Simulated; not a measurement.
# A breaking trace: 2-atom Cu bridge, between Cu (111) faces with adatoms, part 5 of 6

Aim: conductance and force as the electrodes are drawn apart.

DFT PBE, plane waves, PAW; relaxation of a junction, electrodes held but for their tips (the session's first sound run).

So far, conductance of the junction (G₀): step 3 (the open system, displacement 0 Å) 0.764; step 5 (displacement 0.35 Å) 0.708; step 7 (displacement 0.7 Å) 0.653; step 9 (displacement 1.05 Å) 0.621; step 11 (displacement 1.4 Å) 0.503.

## Step 12: Relaxation of the scattering region, displacement 1.8 Å

This step: DFT PBE, plane waves, PAW; relaxation of a junction, electrodes held but for their tips.

The electrodes are moved to a displacement of 1.8 Å, starting from the last relaxed geometry, with the added length put in thirds behind each tip atom and into one gap between the tips; the free atoms then relax.

The cell differs from the one that the last finished run ended in (c 20.612 → 21.012 Å).

input.yaml

```yaml
crystal:
  lattice:
    - [7.7003928471, 0.0, 0.0]
    - [3.8501964236, 6.6687358247, 0.0]
    - [0.0, 0.0, 21.0116330186]
  atoms:
    - { symbol: Cu, position: [0.833333333, 0.833333333, 0.0] }
    - { symbol: Cu, position: [0.833333333, 0.166666667, 0.0] }
    - { symbol: Cu, position: [0.833333333, 0.5, 0.0] }
    - { symbol: Cu, position: [0.166666667, 0.833333333, 0.0] }
    - { symbol: Cu, position: [0.166666667, 0.166666667, 0.0] }
    - { symbol: Cu, position: [0.166666667, 0.5, 0.0] }
    - { symbol: Cu, position: [0.5, 0.833333333, 0.0] }
    - { symbol: Cu, position: [0.5, 0.166666667, 0.0] }
    - { symbol: Cu, position: [0.5, 0.5, 0.0] }
    - { symbol: Cu, position: [0.944444444, 0.944444444, 0.099743865] }
    - { symbol: Cu, position: [0.944444444, 0.277777778, 0.099743865] }
    - { symbol: Cu, position: [0.944444444, 0.611111111, 0.099743865] }
    - { symbol: Cu, position: [0.277777778, 0.944444444, 0.099743865] }
    - { symbol: Cu, position: [0.277777778, 0.277777778, 0.099743865] }
    - { symbol: Cu, position: [0.277777778, 0.611111111, 0.099743865] }
    - { symbol: Cu, position: [0.611111111, 0.944444444, 0.099743865] }
    - { symbol: Cu, position: [0.611111111, 0.277777778, 0.099743865] }
    - { symbol: Cu, position: [0.611111111, 0.611111111, 0.099743865] }
    - { symbol: Cu, position: [0.055555556, 0.055555556, 0.199487729] }
    - { symbol: Cu, position: [0.055555556, 0.388888889, 0.199487729] }
    - { symbol: Cu, position: [0.055555556, 0.722222222, 0.199487729] }
    - { symbol: Cu, position: [0.388888889, 0.055555556, 0.199487729] }
    - { symbol: Cu, position: [0.388888889, 0.388888889, 0.199487729] }
    - { symbol: Cu, position: [0.388888889, 0.722222222, 0.199487729] }
    - { symbol: Cu, position: [0.722222222, 0.055555556, 0.199487729] }
    - { symbol: Cu, position: [0.722222222, 0.388888889, 0.199487729] }
    - { symbol: Cu, position: [0.722222222, 0.722222222, 0.199487729] }
    - { symbol: Cu, position: [0.500001979, 0.500000253, 0.302665374] }
    - { symbol: Cu, position: [0.500004882, 0.499999573, 0.439312548] }
    - { symbol: Cu, position: [0.499995118, 0.500000427, 0.560687452] }
    - { symbol: Cu, position: [0.499998021, 0.499999747, 0.697334626] }
    - { symbol: Cu, position: [0.277777778, 0.277777778, 0.800512271] }
    - { symbol: Cu, position: [0.277777778, 0.611111111, 0.800512271] }
    - { symbol: Cu, position: [0.277777778, 0.944444444, 0.800512271] }
    - { symbol: Cu, position: [0.611111111, 0.277777778, 0.800512271] }
    - { symbol: Cu, position: [0.611111111, 0.611111111, 0.800512271] }
    - { symbol: Cu, position: [0.611111111, 0.944444444, 0.800512271] }
    - { symbol: Cu, position: [0.944444444, 0.277777778, 0.800512271] }
    - { symbol: Cu, position: [0.944444444, 0.611111111, 0.800512271] }
    - { symbol: Cu, position: [0.944444444, 0.944444444, 0.800512271] }
    - { symbol: Cu, position: [0.388888889, 0.388888889, 0.900256135] }
    - { symbol: Cu, position: [0.388888889, 0.722222222, 0.900256135] }
    - { symbol: Cu, position: [0.388888889, 0.055555556, 0.900256135] }
    - { symbol: Cu, position: [0.722222222, 0.388888889, 0.900256135] }
    - { symbol: Cu, position: [0.722222222, 0.722222222, 0.900256135] }
    - { symbol: Cu, position: [0.722222222, 0.055555556, 0.900256135] }
    - { symbol: Cu, position: [0.055555556, 0.388888889, 0.900256135] }
    - { symbol: Cu, position: [0.055555556, 0.722222222, 0.900256135] }
    - { symbol: Cu, position: [0.055555556, 0.055555556, 0.900256135] }
kpoints:
  mp_grid: { grid: [2, 2, 1] }
scf:
  occupations: { method: fermi_dirac, width: 0.1 }
hamiltonian:
  xc: pbe
relax:
  constraints:
    - { sites: [0, 1, 2, 3, 4, 5, 6, 7, 8, 9, 10, 11, 12, 13, 14, 15, 16, 17, 18, 19, 20, 21, 22, 23, 24, 25, 26, 31, 32, 33, 34, 35, 36, 37, 38, 39, 40, 41, 42, 43, 44, 45, 46, 47, 48] }
  f_tol: 0.05
  max_steps: 45
```

The run is started by

```console
dft run input.yaml --threads 16 --pin off --max-ram 61440MiB --backend cuda --events-out ev --progress --plain --runs-dir out --max-vram 78GiB
```

Numbers of over 12 decimals in the logs are rounded to 6 here.

Output:

```text
[...]
GPU FFT provider: cuFFT
GPU libraries: cuBLAS 13.8.1, cuFFT 12.4.0, cuSOLVER 12.3.2
[...]
Crystal: 49 atoms, lattice volume = 1078.987 Å³
Basis set: ecut = 420 eV, 21077 PW (Γ), exchange–correlation on 108×108×288 points (8 copies of the dense FFT grid, shifted against one another)
Bands: 559, of which v1, the nominal top of the filled ones, is band 466 counted from 1 (465 counted from 0)
[...]
- { symbol: Cu, position: [0.166667, 0.166667, 0.0] }
    - { symbol: Cu, position: [0.166667, 0.5, 0.0] }
    - { symbol: Cu, position: [0.5, 0.833333333, 0.0] }
    - { symbol: Cu, position: [0.5, 0.166666667, 0.0] }
[...]
- { symbol: Cu, position: [0.722222, 0.055555556, 0.900256] }
    - { symbol: Cu, position: [0.055556, 0.388889, 0.900256] }
    - { symbol: Cu, position: [0.055556, 0.722222, 0.900256] }
    - { symbol: Cu, position: [0.055556, 0.055556, 0.900256] }
[key lines of the parts left out:]
SCF converged after 9 iterations
Free energy (F): -324617.797003 eV
Fermi energy:    6.841655 eV
```

Elapsed: 3.7 s, on 1 × NVIDIA GB200 with 16 threads of Arm Neoverse V2, shared host; peak memory 1.5 GiB; 9 s of CPU time.

The largest force component on a free atom ends at 0.030 eV/Å, under the limit of 0.05. The apex atoms end 8.66 Å apart, and their nearest bridge atoms lie at 3.16 Å (Cu–Cu) and 3.16 Å (Cu–Cu).

## Step 13: Transmission, displacement 1.8 Å

This step: DFT PBE, plane waves, PAW; transmission of a junction between electrodes.

The transmission is computed for this geometry in the same way.

input.yaml

```yaml
crystal:
  lattice:
    - [7.7003928471, 0.0, 0.0]
    - [3.8501964236, 6.6687358247, 0.0]
    - [0.0, 0.0, 21.0116330186]
  atoms:
    - { symbol: Cu, position: [0.8333333333, 0.8333333333, 0.0] }
    - { symbol: Cu, position: [0.833333333, 0.166666667, 0.0] }
    - { symbol: Cu, position: [0.833333333, 0.5, 0.0] }
    - { symbol: Cu, position: [0.166666667, 0.833333333, 0.0] }
    - { symbol: Cu, position: [0.1666666667, 0.1666666667, 0.0] }
    - { symbol: Cu, position: [0.166666667, 0.5, 0.0] }
    - { symbol: Cu, position: [0.5, 0.833333333, 0.0] }
    - { symbol: Cu, position: [0.5, 0.166666667, 0.0] }
    - { symbol: Cu, position: [0.5, 0.5, 0.0] }
    - { symbol: Cu, position: [0.9444444443, 0.9444444443, 0.099743865] }
    - { symbol: Cu, position: [0.944444444, 0.277777778, 0.099743865] }
    - { symbol: Cu, position: [0.9444444443, 0.6111111113, 0.099743865] }
    - { symbol: Cu, position: [0.277777778, 0.944444444, 0.099743865] }
    - { symbol: Cu, position: [0.277777778, 0.277777778, 0.099743865] }
    - { symbol: Cu, position: [0.277777778, 0.611111111, 0.099743865] }
    - { symbol: Cu, position: [0.6111111113, 0.9444444443, 0.099743865] }
    - { symbol: Cu, position: [0.611111111, 0.277777778, 0.099743865] }
    - { symbol: Cu, position: [0.611111111, 0.611111111, 0.099743865] }
    - { symbol: Cu, position: [0.0555555557, 0.0555555557, 0.199487729] }
    - { symbol: Cu, position: [0.0555555557, 0.3888888887, 0.199487729] }
    - { symbol: Cu, position: [0.055555556, 0.722222222, 0.199487729] }
    - { symbol: Cu, position: [0.3888888887, 0.0555555557, 0.199487729] }
    - { symbol: Cu, position: [0.388888889, 0.388888889, 0.199487729] }
    - { symbol: Cu, position: [0.388888889, 0.722222222, 0.199487729] }
    - { symbol: Cu, position: [0.722222222, 0.055555556, 0.199487729] }
    - { symbol: Cu, position: [0.722222222, 0.388888889, 0.199487729] }
    - { symbol: Cu, position: [0.722222222, 0.722222222, 0.199487729] }
    - { symbol: Cu, position: [0.5, 0.5, 0.2939585958] }
    - { symbol: Cu, position: [0.5, 0.5, 0.4445348897] }
    - { symbol: Cu, position: [0.5, 0.5, 0.5554651103] }
    - { symbol: Cu, position: [0.5, 0.5, 0.7060414042] }
    - { symbol: Cu, position: [0.277777778, 0.277777778, 0.800512271] }
    - { symbol: Cu, position: [0.277777778, 0.611111111, 0.800512271] }
    - { symbol: Cu, position: [0.277777778, 0.944444444, 0.800512271] }
    - { symbol: Cu, position: [0.611111111, 0.277777778, 0.800512271] }
    - { symbol: Cu, position: [0.611111111, 0.611111111, 0.800512271] }
    - { symbol: Cu, position: [0.6111111113, 0.9444444443, 0.800512271] }
    - { symbol: Cu, position: [0.944444444, 0.277777778, 0.800512271] }
    - { symbol: Cu, position: [0.9444444443, 0.6111111113, 0.800512271] }
    - { symbol: Cu, position: [0.9444444443, 0.9444444443, 0.800512271] }
    - { symbol: Cu, position: [0.388888889, 0.388888889, 0.900256135] }
    - { symbol: Cu, position: [0.388888889, 0.722222222, 0.900256135] }
    - { symbol: Cu, position: [0.3888888887, 0.0555555557, 0.900256135] }
    - { symbol: Cu, position: [0.722222222, 0.388888889, 0.900256135] }
    - { symbol: Cu, position: [0.722222222, 0.722222222, 0.900256135] }
    - { symbol: Cu, position: [0.722222222, 0.055555556, 0.900256135] }
    - { symbol: Cu, position: [0.0555555557, 0.3888888887, 0.900256135] }
    - { symbol: Cu, position: [0.055555556, 0.722222222, 0.900256135] }
    - { symbol: Cu, position: [0.0555555557, 0.0555555557, 0.900256135] }
kpoints:
  mp_grid: { grid: [4, 4, 1] }
scf:
  occupations: { method: fermi_dirac, width: 0.1 }
hamiltonian:
  xc: pbe
output:
  transmission: { leads: [[40, 8]], e_range: [-0.5, 0.5], de: 0.035, kmesh: [4, 4] }
  write_potential: true
  write_density: true
  volumetric_format: npy
```

Output:

```text
[...]
GPU FFT provider: cuFFT
GPU libraries: cuBLAS 13.8.1, cuFFT 12.4.0, cuSOLVER 12.3.2
[...]
Crystal: 49 atoms, lattice volume = 1078.987 Å³
Basis set: ecut = 420 eV, 21077 PW (Γ)
Bands: 559, of which v1, the nominal top of the filled ones, is band 466 counted from 1 (465 counted from 0)
Symmetry: 12 space group operations
[...]
k-points: 4 of 16
[...]
--- Transmission ---
  basis      : 451 plane waves across, 27 finite elements along
  points     : 4, standing for a mesh of 4 x 4
  on the GPU : 4 of these points
[...]
filled         : 37.1 meV under the level at which it is neutral
    channels       : 7.125000e0 a spin
[...]
junction   : crystal 0 to crystal 0, 0.35 to 19.27 Å
    transmission   : 3.078527e-1 a spin
[...]
resistance     : 1.9962e-2 Ω µm² beyond half of each lead's own
[key lines of the parts left out:]
SCF converged after 12 iterations
Free energy (F): -324619.267607 eV
Fermi energy:    6.765619 eV
```

Wall time 30 s (1 × NVIDIA GB200 with 16 threads); peak memory 5.2 GiB.

Transmission, one spin against energy, zero at the Fermi level:

energy (eV), transmission, one spin and a bar:
```
   -0.500       0.69 ################
   -0.465       0.82 ###################
   -0.430       1.22 ##############################
   -0.395       0.12 #
   -0.360       0.09 
   -0.325       0.20 ###
   -0.290       0.27 #####
   -0.255       0.32 ######
   -0.220       0.35 #######
   -0.185       0.56 #############
   -0.150       0.39 ########
   -0.115       0.40 ########
   -0.080       0.40 ########
   -0.045       0.31 ######
   -0.010       0.31 ######
    0.025       0.31 ######
    0.060       0.32 ######
    0.095       0.33 ######
    0.130       0.33 #######
    0.165       0.36 #######
    0.200       0.37 ########
    0.235       0.39 ########
    0.270       0.39 ########
    0.305       0.41 ########
    0.340       0.42 #########
    0.375       0.44 #########
    0.410       0.47 ##########
    0.445       0.52 ###########
    0.480       0.54 ############
```

The conductance is 0.318 G₀. The conductance is 0.63 times that of the last run that gave one. The lead's Hamiltonian steps by 50.1 meV, which the program calls too much for a lead. The largest term of the program's error estimate is 47 %, from the k-mesh.

## Step 14: Relaxation of the scattering region, displacement 2.3 Å

This step: DFT PBE, plane waves, PAW; relaxation of a junction, electrodes held but for their tips.

The electrodes are moved to a displacement of 2.3 Å, starting from the last relaxed geometry, with the added length put in thirds behind each tip atom and into one gap between the tips; the free atoms then relax.

The cell differs from the one that the last finished run ended in (c 21.012 → 21.512 Å).

input.yaml

```yaml
crystal:
  lattice:
    - [7.7003928471, 0.0, 0.0]
    - [3.8501964236, 6.6687358247, 0.0]
    - [0.0, 0.0, 21.5116330186]
  atoms:
    - { symbol: Cu, position: [0.833333333, 0.833333333, 0.0] }
    - { symbol: Cu, position: [0.833333333, 0.166666667, 0.0] }
    - { symbol: Cu, position: [0.833333333, 0.5, 0.0] }
    - { symbol: Cu, position: [0.166666667, 0.833333333, 0.0] }
    - { symbol: Cu, position: [0.166666667, 0.166666667, 0.0] }
    - { symbol: Cu, position: [0.166666667, 0.5, 0.0] }
    - { symbol: Cu, position: [0.5, 0.833333333, 0.0] }
    - { symbol: Cu, position: [0.5, 0.166666667, 0.0] }
    - { symbol: Cu, position: [0.5, 0.5, 0.0] }
    - { symbol: Cu, position: [0.944444444, 0.944444444, 0.097425495] }
    - { symbol: Cu, position: [0.944444444, 0.277777778, 0.097425495] }
    - { symbol: Cu, position: [0.944444444, 0.611111111, 0.097425495] }
    - { symbol: Cu, position: [0.277777778, 0.944444444, 0.097425495] }
    - { symbol: Cu, position: [0.277777778, 0.277777778, 0.097425495] }
    - { symbol: Cu, position: [0.277777778, 0.611111111, 0.097425495] }
    - { symbol: Cu, position: [0.611111111, 0.944444444, 0.097425495] }
    - { symbol: Cu, position: [0.611111111, 0.277777778, 0.097425495] }
    - { symbol: Cu, position: [0.611111111, 0.611111111, 0.097425495] }
    - { symbol: Cu, position: [0.055555556, 0.055555556, 0.194850988] }
    - { symbol: Cu, position: [0.055555556, 0.388888889, 0.194850988] }
    - { symbol: Cu, position: [0.055555556, 0.722222222, 0.194850988] }
    - { symbol: Cu, position: [0.388888889, 0.055555556, 0.194850988] }
    - { symbol: Cu, position: [0.388888889, 0.388888889, 0.194850988] }
    - { symbol: Cu, position: [0.388888889, 0.722222222, 0.194850988] }
    - { symbol: Cu, position: [0.722222222, 0.055555556, 0.194850988] }
    - { symbol: Cu, position: [0.722222222, 0.388888889, 0.194850988] }
    - { symbol: Cu, position: [0.722222222, 0.722222222, 0.194850988] }
    - { symbol: Cu, position: [0.5, 0.5, 0.294873792] }
    - { symbol: Cu, position: [0.5, 0.5, 0.441950205] }
    - { symbol: Cu, position: [0.5, 0.5, 0.558049795] }
    - { symbol: Cu, position: [0.5, 0.5, 0.705126208] }
    - { symbol: Cu, position: [0.277777778, 0.277777778, 0.805149012] }
    - { symbol: Cu, position: [0.277777778, 0.611111111, 0.805149012] }
    - { symbol: Cu, position: [0.277777778, 0.944444444, 0.805149012] }
    - { symbol: Cu, position: [0.611111111, 0.277777778, 0.805149012] }
    - { symbol: Cu, position: [0.611111111, 0.611111111, 0.805149012] }
    - { symbol: Cu, position: [0.611111111, 0.944444444, 0.805149012] }
    - { symbol: Cu, position: [0.944444444, 0.277777778, 0.805149012] }
    - { symbol: Cu, position: [0.944444444, 0.611111111, 0.805149012] }
    - { symbol: Cu, position: [0.944444444, 0.944444444, 0.805149012] }
    - { symbol: Cu, position: [0.388888889, 0.388888889, 0.902574505] }
    - { symbol: Cu, position: [0.388888889, 0.722222222, 0.902574505] }
    - { symbol: Cu, position: [0.388888889, 0.055555556, 0.902574505] }
    - { symbol: Cu, position: [0.722222222, 0.388888889, 0.902574505] }
    - { symbol: Cu, position: [0.722222222, 0.722222222, 0.902574505] }
    - { symbol: Cu, position: [0.722222222, 0.055555556, 0.902574505] }
    - { symbol: Cu, position: [0.055555556, 0.388888889, 0.902574505] }
    - { symbol: Cu, position: [0.055555556, 0.722222222, 0.902574505] }
    - { symbol: Cu, position: [0.055555556, 0.055555556, 0.902574505] }
kpoints:
  mp_grid: { grid: [2, 2, 1] }
scf:
  occupations: { method: fermi_dirac, width: 0.1 }
hamiltonian:
  xc: pbe
relax:
  constraints:
    - { sites: [0, 1, 2, 3, 4, 5, 6, 7, 8, 9, 10, 11, 12, 13, 14, 15, 16, 17, 18, 19, 20, 21, 22, 23, 24, 25, 26, 31, 32, 33, 34, 35, 36, 37, 38, 39, 40, 41, 42, 43, 44, 45, 46, 47, 48] }
  f_tol: 0.05
  max_steps: 45
```

Output:

```text
[...]
GPU FFT provider: cuFFT
GPU libraries: cuBLAS 13.8.1, cuFFT 12.4.0, cuSOLVER 12.3.2
[...]
Crystal: 49 atoms, lattice volume = 1104.663 Å³
Basis set: ecut = 420 eV, 21569 PW (Γ), exchange–correlation on 108×108×288 points (8 copies of the dense FFT grid, shifted against one another)
Bands: 559, of which v1, the nominal top of the filled ones, is band 466 counted from 1 (465 counted from 0)
[...]
- { symbol: Cu, position: [0.166667, 0.166667, 0.0] }
    - { symbol: Cu, position: [0.166667, 0.500000, 0.0] }
    - { symbol: Cu, position: [0.500000, 0.833333, 0.0] }
    - { symbol: Cu, position: [0.500000, 0.166667, 0.0] }
[...]
- { symbol: Cu, position: [0.722222, 0.055556, 0.902575] }
    - { symbol: Cu, position: [0.055556, 0.388889, 0.902575] }
    - { symbol: Cu, position: [0.055556, 0.722222222, 0.902575] }
    - { symbol: Cu, position: [0.055556, 0.055556, 0.902575] }
[key lines of the parts left out:]
SCF converged after 7 iterations
Free energy (F): -324617.580000 eV
Fermi energy:    6.625052 eV
```

Wall time 5 s (1 × NVIDIA GB200 with 16 threads); peak memory 1.5 GiB.

The largest force component on a free atom ends at 0.002 eV/Å, under the limit of 0.05. The apex atoms end 9.26 Å apart, and their nearest bridge atoms lie at 3.49 Å (Cu–Cu) and 3.49 Å (Cu–Cu).

## Step 15: Side by side

Times are for 1 × NVIDIA GB200 with 16 threads of Arm Neoverse V2, shared host. The series side by side:

```tsv
no.	displacement (Å)	energy at zero smearing less the lowest (eV)	time	memory (GiB)
1	0	0	4.3 s	1.4
2	0.35	0.1527	4.4 s	1.5
3	0.7	0.3366	3.5 s	1.5
4	1.05	0.5855	4.8 s	1.5
5	1.4	0.8534	3.9 s	1.5
6	1.8	1.106	3.7 s	1.5
7	2.3	1.309	5 s	1.5
```

(Continued in part 6 of 6.)

[Logs are printed without paths, hosts, clocks, repeated set-up lines and the standing remarks that a program may print on its own settings, such as how far it seeks lower states.]

[Hosts, paths, dates, database ids (printed as entryN), source tags and the programs' standing remarks are cut or masked in the printed files.]
